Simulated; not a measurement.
# SiC/AlN/HfN: a contact from a semiconductor to a metal, part 5 of 5

Aim: where the metal's Fermi level sits in the semiconductor's gap in SiC/AlN/HfN, and what the stack passes. The semiconductor is SiC zinc blende(111), undoped, with its far face capped by hydrogen, and the metal is HfN rock salt(111), with AlN zinc blende(111) between them (whole bilayers). After relaxation the nearest pair at the metal is Hf–Al at 3.22 Å, at a slant. The common net has a side of 3.111 Å, which strains the semiconductor by +0.4 %, the layer between by +0.0 % and the metal by -2.9 %, against typed lattice constants near PBE's. The first steps treat the bulk crystals alone.

unnamed code; PBE DFT, plane waves, PAW files (the session's first sound run).

So far, transmission at the Fermi level (a spin, zone mean): step 5 (T(E) from the semiconductor into the metal, atomic planes …) 0.00242; step 6 (34 atoms, atomic planes in the barrier 6, gap between the …) 0.00158. Also channels of the lower lead: step 5 0.0278.

**9. The first cell with another functional**

This step: PBEsol DFT, plane waves, PAW files; ballistic transmission by layer matching between semi-infinite leads (unnamed code).

System of this step: SiC/AlN/HfN. The cell holds 32 atoms: 7 C, 7 Si, 8 N, 2 Al, 7 Hf and 1 H. Cell: a = 3.111 Å, b = 3.111 Å, c = 54.842 Å, α = 90.0°, β = 90.0°, γ = 120.0°. Regions: left electrode, 14 atoms (7 C and 7 Si); barrier, 4 atoms (2 N and 2 Al); right electrode, 13 atoms (7 Hf and 6 N). Vacuum lies along c.

The first cell is run again with another functional of like gap, which tests the alignment more than the gap.

Contents of input.yaml:

```yaml
crystal:
  lattice:
    - [3.111, 0.0, 0.0]
    - [-1.5555, 2.6942050312, 0.0]
    - [0.0, 0.0, 54.841805421]
  atoms:
    - { symbol: C, position: [0.66666667, 0.33333333, 0.1476975446] }
    - { symbol: Si, position: [0.0, 0.0, 0.1591702929] }
    - { symbol: C, position: [0.0, 0.0, 0.193764793] }
    - { symbol: Si, position: [0.33333333, 0.66666667, 0.2052375413] }
    - { symbol: C, position: [0.33333333, 0.66666667, 0.2398320414] }
    - { symbol: Si, position: [0.66666667, 0.33333333, 0.2513047898] }
    - { symbol: C, position: [0.66666667, 0.33333333, 0.2858992898] }
    - { symbol: Si, position: [0.0, 0.0, 0.2973720382] }
    - { symbol: C, position: [0.0, 0.0, 0.3319665382] }
    - { symbol: Si, position: [0.33333333, 0.66666667, 0.3434392866] }
    - { symbol: C, position: [0.33333333, 0.66666667, 0.3780337866] }
    - { symbol: Si, position: [0.66666667, 0.33333333, 0.389506535] }
    - { symbol: C, position: [0.66666667, 0.33333333, 0.4243412985] }
    - { symbol: Si, position: [0.0, 0.0, 0.4351679693] }
    - { symbol: "N", position: [0.0, 0.0, 0.4680000338] }
    - { symbol: Al, position: [0.33333333, 0.66666667, 0.480639824] }
    - { symbol: "N", position: [0.33333333, 0.66666667, 0.5145025014] }
    - { symbol: Al, position: [0.66666667, 0.33333333, 0.5281034883] }
    - { symbol: Hf, position: [0.0, 0.0, 0.5767935864] }
    - { symbol: "N", position: [0.33333333, 0.66666667, 0.6017172419] }
    - { symbol: Hf, position: [0.66666667, 0.33333333, 0.625767927] }
    - { symbol: "N", position: [0.0, 0.0, 0.6504271489] }
    - { symbol: Hf, position: [0.33333333, 0.66666667, 0.6750863709] }
    - { symbol: "N", position: [0.66666667, 0.33333333, 0.6997455929] }
    - { symbol: Hf, position: [0.0, 0.0, 0.7244048149] }
    - { symbol: "N", position: [0.33333333, 0.66666667, 0.7490640368] }
    - { symbol: Hf, position: [0.66666667, 0.33333333, 0.7737232588] }
    - { symbol: "N", position: [0.0, 0.0, 0.7983824808] }
    - { symbol: Hf, position: [0.33333333, 0.66666667, 0.8230417027] }
    - { symbol: "N", position: [0.66666667, 0.33333333, 0.8477009247] }
    - { symbol: Hf, position: [0.0, 0.0, 0.8723601467] }
    - { symbol: H, position: [0.66666667, 0.33333333, 0.1276398533] }
kpoints:
  mp_grid: { grid: [12, 12, 1] }
scf:
  occupations: { method: fermi_dirac, width: 0.1 }
  max_iter: 150
hamiltonian:
  xc: pbesol
efield:
  axis: 3
  dipole_correction: true
output:
  transmission:
    kmesh: [18, 18]
    e_range: [-2.5, 2.5]
    de: 0.05
    leads: [[5, 7], [24, 26]]
  dos: { projected: true, e_range: [-6, 5], de: 0.05 }
  write_potential: true
  write_density: true
  volumetric_format: npy
```

Run with:

```
$ dft run input.yaml --threads 4 --pin off --max-ram 10240MiB --backend cpu --events-out ev --progress --plain --runs-dir out
```

Numbers of over 12 decimals in the logs are rounded to 6 here.

Log:

```text
[...]
Crystal: 32 atoms, lattice volume = 459.666 Å³
Basis set: ecut = 420 eV, 8931 PW (Γ)
Bands: 175, of which v1, the nominal top of the filled ones, is band 143 counted from 1 (142 counted from 0)
Symmetry: 6 space group operations
[...]
k-points: 19 of 144 (time reversal used)
[...]
SCF iter   1: F=—  HF=-119386.836864 eV  |F-HF|=—  |Δ(HF+E_count)|=         —  Δρ=1.57e-2  dr2=1.87e2  ethr=1.77e-3  p=-0.030 e·Å  D=-1.20e-2 V/Å  ΔV_dip=0.66 eV  dr2_dipole=2.15e2  V_vac-E_F(+/−)=5.04/4.43 eV  ⟨swp⟩=7.2  Hψ=14516  notcnv=0  defer=164
[...]
SCF iter  15: F=-119385.794860 eV  HF=-119385.794861 eV  |F-HF|=4.96e-8  |Δ(HF+E_count)|=   1.06e-7  Δρ=2.72e-6  dr2=7.18e-8  ethr=3.51e-11  p=-0.082 e·Å  D=-3.21e-2 V/Å  ΔV_dip=1.76 eV  dr2_dipole=1.04e-8  V_vac-E_F(+/−)=4.60/2.86 eV  ⟨swp⟩=18.6  Hψ=15551  notcnv=0
[...]
SCF 1 converged in 15 iterations: F = -119385.794860 eV  dr2 = 7.18e-8
[...]
transmission: 167 of 1665 steps passed
transmission: 339 of 1665 steps passed
[...]
transmission: 1665 of 1665 steps passed
[...]
SCF converged after 15 iterations
Free energy (F): -119385.794860 eV
[...]
Internal energy: -119385.591583 eV  (E = F + TS)
E sigma→0 (E₀):  -119385.693222 eV
Entropy (-TS):   -0.203277 eV (-6.352 meV/atom)
Fermi energy:    11.567677 eV
Dipole field:    D = -0.032045 V/Å  (p = -0.081402 e·Å, saw-weighted, corrected)
Work function:   Φ+ = 4.5987 eV (in doubt: plateau slope 1.2e-1 eV/Å)   Φ− = 2.8578 eV
[...]
--- Band table (eV; the first three rows and the last of 19) ---
  k-point 0: bands = [... 139 lower, 10.6581, 11.0984, 11.5555, 11.6373, 11.6373, 12.0555, 12.0555, 12.1145, ... 28 higher]
  k-point 1: bands = [... 139 lower, 10.7387, 11.0059, 11.3017, 11.6576, 11.8435, 11.8874, 12.2132, 12.2433, ... 28 higher]
  k-point 2: bands = [... 139 lower, 10.2399, 10.6780, 11.1690, 11.5265, 11.8277, 12.2377, 12.4322, 12.4421, ... 28 higher]
  k-point 18: bands = [... 139 lower, 11.3748, 11.6448, 12.5320, 12.5738, 12.5819, 12.5977, 12.8499, 13.1465, ... 28 higher]
--- Transmission ---
  basis      : 73 plane waves across, 45 finite elements along
  points     : 37, standing for a mesh of 18 x 18
[...]
channels       : 2.777778e-2 a spin
[...]
slowest decay  : 0.0786 /Å at (0.4444, 0.0556)
[...]
channels       : 1.222222e0 a spin
[...]
slowest decay  : 0.3846 /Å at (0.3333, 0.3333)
  junction   : crystal 0 to crystal 1, 16.94 to 39.56 Å
    transmission   : 2.320485e-3 a spin
[...]
```

The job ended after 2.9 min (4 threads of Arm Neoverse V2, shared host; peak memory 2.9 GiB).

This step gave:

| Property | Result |
| --- | --- |
| free energy | -119385.7949 eV |
| Fermi energy | 11.57 eV |
| transmission at the Fermi level (a spin, zone mean) | 0.002320 |
| potential step in the lower lead | 105.6 meV |
| potential step in the upper lead | 25.6 meV |

One spin. Table of transmission, zone mean by energy, zero at the Fermi level:

energy (eV), transmission, zone mean and a bar:
```
   -2.400      0.002 #
   -2.200      0.006 #
   -2.000      0.003 #
   -1.800      0.000 
   -1.600      0.000 
   -1.400      0.000 
   -1.200      0.000 
   -1.000      0.000 
   -0.800      0.000 
   -0.600      0.000 
   -0.400      0.000 
   -0.200      0.000 
    0.000      0.002 
    0.200      0.023 #####
    0.400      0.032 #######
    0.600      0.034 #######
    0.650      0.043 #########
    0.800      0.049 ##########
    1.000      0.046 ##########
    1.200      0.042 #########
    1.400      0.036 #######
    1.600      0.051 ###########
    1.800      0.056 ############
    1.850      0.076 ################
    2.000      0.062 #############
    2.200      0.075 ################
    2.400      0.144 ##############################
```

One spin. Table of open channels, zone mean by energy, zero at the Fermi level:

```csv
energy (eV),lower lead,upper lead
-2.400,0.972,0.324
-2.200,0.75,0.417
-2.000,0.565,0.417
-1.800,0.361,0.528
-1.600,0.194,0.620
-1.400,0.00309,0.694
-1.200,0,0.694
-1.000,0,0.901
-0.800,0,0.957
-0.600,0,1.03
-0.400,0,1.07
-0.200,0,1.09
0.000,0.0278,1.22
0.200,0.0648,1.35
0.400,0.120,1.52
0.600,0.139,1.5
0.800,0.213,1.61
1.000,0.306,1.63
1.200,0.343,1.65
1.400,0.361,1.69
1.600,0.472,1.70
1.800,0.528,1.69
2.000,0.602,1.67
2.200,0.639,1.90
2.400,0.824,2.12
```

Transmission over k1 and k2. At 0.0000 eV from the Fermi level.

Ten even steps from '_' (0.000) to '@' (0.186):
```
__..______________..________________
____________________________________
____________________________________
____________________________________
____________________________________
____________________________________
____________________________________
____________________________________
@@..______________________________..
____________________________________
____________________________________
____________________________________
____________________________________
____________________________________
____________________________________
____________________________________
__________________..______________..
@@________________@@________________
```
Columns: k1 (b1) from -0.5 to 0.444; rows upwards: k2 (b2) from -0.5 to 0.444.

Projected DOS an atom over height of the atomic layer and energy from the Fermi level. Layers: H C Si C Si C Si C Si C Si C Si C Si N Al N Al Hf N Hf N Hf N Hf N Hf N Hf N Hf; projections on atoms miss part of the total, and the computed bands can run out at the top of the range; a column is the mean of 2 neighbouring layers, the last of those left over.

Ten even steps from '_' (0.00 states/eV) to '@' (1.37 states/eV), each cell a mean:
```
__........________--====++==++::
................__--++**++**++==
..::::::::::::::::++++++++++++##
....::::::::::::::++======++++==
__..........::::::====++++++++++
____......__....__::==--::::--++
__________......__::--::::------
__________________::::::::::::::
__________________==::::::::::--
__________________==::..::::..**
__________________::..::..::..++
__________________--..........==
__________________++......__..::
..........________--..____....--
..::::::::..____..::..__________
::----------::__::______________
::==------==--..==______________
::==--==----==::--__..........__
::==--====--==++==..------------
::------------==++::++========++
::::::::::----==--::@@@@@@@@@@%%
--::::::::::::==::::##%%@@@@%%**
```
Columns: height of the atomic layer (Å) from 7.55 to 47.2 (not evenly spaced); rows upwards: energy from the Fermi level (eV) from -6 to 5.

The semiconductor's channels close between -1.40 and -0.10 eV. In the worse lead the potential repeats within 106 meV, which the program flags as too much for a lead, so a field runs through the lead, as a polar stacking gives, or the lead is short. At one or more of this run's solves the program warned of density in the dipole ramp over its bound, where dipole, forces and levels can be off.

**10. A repeat with changed settings**

This step: PBE DFT, plane waves, PAW files; ballistic transmission by layer matching between semi-infinite leads; changed: hamiltonian.pseudopotentials = {"kind": "paw", "source": "jth"}, scf.eigensolver.kind = "davidson", basis.precision = "f64", hamiltonian.hubbard = {"sites": [{"species": "Hf", "l": "d", "u_eff": 6.0}], "double_counting": "amf"} (unnamed code).

This run repeats an earlier one, its twin (the mis run, 4 atomic planes between the electrodes), with six settings changed (scf.eigensolver.kind, hamiltonian.pseudopotentials.kind, hamiltonian.pseudopotentials.source, hamiltonian.hubbard.sites, hamiltonian.hubbard.double_counting, basis.precision; files written aside). It is meant to test how the run responds to these settings. Where the input is shown as a difference, that is against the step before, not the twin.

input.yaml: that of step 9 with these lines changed.

```diff
@@ -43,4 +43,7 @@
   max_iter: 150
+  eigensolver: { kind: davidson }
 hamiltonian:
-  xc: pbesol
+  xc: pbe
+  pseudopotentials: { kind: paw, source: jth }
+  hubbard: { sites: [{ species: Hf, l: d, u_eff: 6.0 }], double_counting: amf }
 efield:
@@ -58 +61,3 @@
   volumetric_format: npy
+basis:
+  precision: f64
```

Log:

```text
Warning: <dir> the checks of this C dataset prove no rule for summing its radial tables, as where they were carried onto another mesh than they were made on, and Gregory's rule is taken, under which a leading mesh point left out moves its sums only by what lay on the interval it spanned. That does not make them correct, and they differ from Quantum ESPRESSO's on this file; a re-export a fraction of a mesh step off can move them. hamiltonian.pseudopotentials.radial_quadrature: simpson_from_first_knot sums it by `pw.x`'s rule; on a PAW file no value gives `pw.x`'s numbers. What more to know: hamiltonian.pseudopotentials.radial_quadrature, in the input reference
Warning: <dir> the checks of this Si dataset prove no rule for summing its radial tables, as where they were carried onto another mesh than they were made on, and Gregory's rule is taken, under which a leading mesh point left out moves its sums only by what lay on the interval it spanned. That does not make them correct, and they differ from Quantum ESPRESSO's on this file; a re-export a fraction of a mesh step off can move them. hamiltonian.pseudopotentials.radial_quadrature: simpson_from_first_knot sums it by `pw.x`'s rule; on a PAW file no value gives `pw.x`'s numbers. What more to know: hamiltonian.pseudopotentials.radial_quadrature, in the input reference
Warning: <dir> the checks of this N dataset prove no rule for summing its radial tables, as where they were carried onto another mesh than they were made on, and Gregory's rule is taken, under which a leading mesh point left out moves its sums only by what lay on the interval it spanned. That does not make them correct, and they differ from Quantum ESPRESSO's on this file; a re-export a fraction of a mesh step off can move them. hamiltonian.pseudopotentials.radial_quadrature: simpson_from_first_knot sums it by `pw.x`'s rule; on a PAW file no value gives `pw.x`'s numbers. What more to know: hamiltonian.pseudopotentials.radial_quadrature, in the input reference
Warning: <dir> the checks of this Al dataset prove no rule for summing its radial tables, as where they were carried onto another mesh than they were made on, and Gregory's rule is taken, under which a leading mesh point left out moves its sums only by what lay on the interval it spanned. That does not make them correct, and they differ from Quantum ESPRESSO's on this file; a re-export a fraction of a mesh step off can move them. hamiltonian.pseudopotentials.radial_quadrature: simpson_from_first_knot sums it by `pw.x`'s rule; on a PAW file no value gives `pw.x`'s numbers. What more to know: hamiltonian.pseudopotentials.radial_quadrature, in the input reference
[...]
WARN: output.transmission: not made: transmission: the Hubbard projectors on the atom 24 (counted from 0) do not fall off within 12 Å along the current: a higher cutoff may end them, or hamiltonian.hubbard.projectors: atomic, which wants another U. The run goes on to what it still can, and will not end as completed
WARN: The input density's exchange-correlation potential varies sharply where the density is thin. Do not read a vacuum level from v_tot or v_xc, or from such a field of the output density. On a cell that repeats whose density bears no net charge and no dipole along the vacuum's axis use v_es (v_loc + v_h of the components); under efield.dipole_correction with no amplitude use v_es + v_field, which holds any external [...]
SCF converged after 24 iterations
Free energy (F): -76703.305808 eV
Harris-Foulkes:  -76703.305808 eV  (|F-HF|=5.59e-8)
Internal energy: -76703.105527 eV  (E = F + TS)
E sigma→0 (E₀):  -76703.205668 eV
Entropy (-TS):   -0.200282 eV (-6.259 meV/atom)
Fermi energy:    10.107807 eV
Dipole field:    D = -0.029969 V/Å  (p = -0.076130 e·Å, saw-weighted, corrected)
Work function:   Φ+ = 4.3838 eV (in doubt: plateau slope 1.0e-1 eV/Å)   Φ− = 2.7532 eV
Levels:          The Fermi level and band energies are counted from a zero that moves with the ramp; work functions are not
Vacuum region:   at the solve's end the planar-averaged density reaches 1.19e-3 e/Å³ inside the ramp window [0.9318, 0.0682] (bound 1e-5 e/Å³)
--- Per-component energies (eV) ---
  E_band       = -1259.857054
  E_kinetic    = 3357.604817
  E_local      = -283887.866760  (includes V_loc(G=0)·N_el)
  E_nonlocal   = -3267.289196
  E_hartree    = 142961.029537
  E_xc         = -3270.476633
  E_vxc        = -2302.394100  (∫ρ·V_xc dr)
  E_hubbard    = -0.161427  (on-site DFT+U / exact-exchange correction)
  E_vhub       = -0.322859  (the Hubbard potential's part of the band-sum identity)
  E_paw        = -62741.229050  (= ΣΔE_a)
  E_vpaw       = -1103.841319  (= ΣTr[D̂ρ^β])
  E_aug_tail   = -0.000053  (compensation charges beyond the density's cutoff)
  E_efield     = 0.001141  (sawtooth field / dipole correction)
  E_vefield    = 22.168459  (∫n·V_field dr)
  E_ewald      = 130145.282098
  E_smearing   = -0.200282  (= −TS)
  E_closure    = 0.000000  (closes the sum)
  Σ components = -76703.305808   (vs F -76703.305808, Δ=0.00e0)
DFT+U double counting: amf (around mean field; hamiltonian.hubbard.double_counting)
--- Band table (eV; the first three rows and the last of 19) ---
  k-point 0: bands = [... 90 lower, 9.2212, 9.7162, 10.2115, 10.2230, 10.2230, 10.6163, 10.6163, 10.7414, ... 28 higher]
  k-point 1: bands = [... 90 lower, 9.3027, 9.5724, 9.9632, 10.2121, 10.4255, 10.5483, 10.7235, 10.7930, ... 28 higher]
  k-point 2: bands = [... 90 lower, 8.7869, 9.2284, 9.7462, 10.1102, 10.3899, 10.8528, 10.9952, 11.0113, ... 28 higher]
  k-point 18: bands = [... 90 lower, 9.8915, 10.1486, 11.0932, 11.1195, 11.1373, 11.1424, 11.4050, 11.6526, ... 28 higher]
Occupation matrices written to <dir>
Error: transmission: the Hubbard projectors on the atom 24 (counted from 0) do not fall off within 12 Å along the current: a higher cutoff may end them, or hamiltonian.hubbard.projectors: atomic, which wants another U
```

The job ended after 13 min (4 threads; peak memory 7.9 GiB).

The run ended with an error after its SCF cycle had converged; no result of it is taken.

The program's message: “Error: transmission: the Hubbard projectors on the atom 24 (counted from 0) do not fall off within 12 Å along the current: a higher cutoff may end them, or hamiltonian.hubbard.projectors: atomic, whic …”

**11. Summary of results**

* valence edge of the semiconductor lead against the Fermi level, 4 planes: -1.50 eV
* conduction edge of the semiconductor lead against the Fermi level, 4 planes: -0.10 eV
* valence edge of the semiconductor lead against the Fermi level, 6 planes: -1.50 eV
* conduction edge of the semiconductor lead against the Fermi level, 6 planes: -0.10 eV
* valence edge of the semiconductor lead against the Fermi level, 8 planes: -1.50 eV
* conduction edge of the semiconductor lead against the Fermi level, 8 planes: -0.10 eV
* valence edge of the semiconductor lead against the Fermi level, PBEsol: -1.40 eV
* conduction edge of the semiconductor lead against the Fermi level, PBEsol: -0.10 eV

The metal's Fermi level lies at the conduction edge of the semiconductor (edges at -1.50 and -0.10 eV), so no Schottky barrier is left for electrons in the semiconductor, and the layer between limits the current. The edges are read from the typed mesh and energy grid, to 0.05 eV at best; the semiconductor's potential still steps by 106 meV a period, so they depend on where the lead is cut. Adding 4 atomic planes to the layer under the metal moves the conduction edge by +0.00 eV, about one grid step or less. PBEsol moves the edges to -1.40 and -0.10 eV, 1.30 eV apart on the grid against 1.40 eV. The semiconductor is undoped and only a few nanometres thick, with its far face capped by hydrogen. A semilocal functional narrows gaps, and the two barriers add up to the gap, so their sum is too small. No spin-orbit coupling, phonons, disorder or image charges enter; the interfaces are ordered, one cell wide and lattice-matched by strain. Semilocal gaps are too small, which can bring a band edge of the barrier nearer to the Fermi level than it is.

[Logs are printed without paths, hosts, clocks, repeated set-up lines and the standing remarks that a program may print on its own settings, such as how far it seeks lower states.]

[Hosts, paths, dates, database ids (printed as entryN), source tags and the programs' standing remarks are cut or masked in the printed files.]
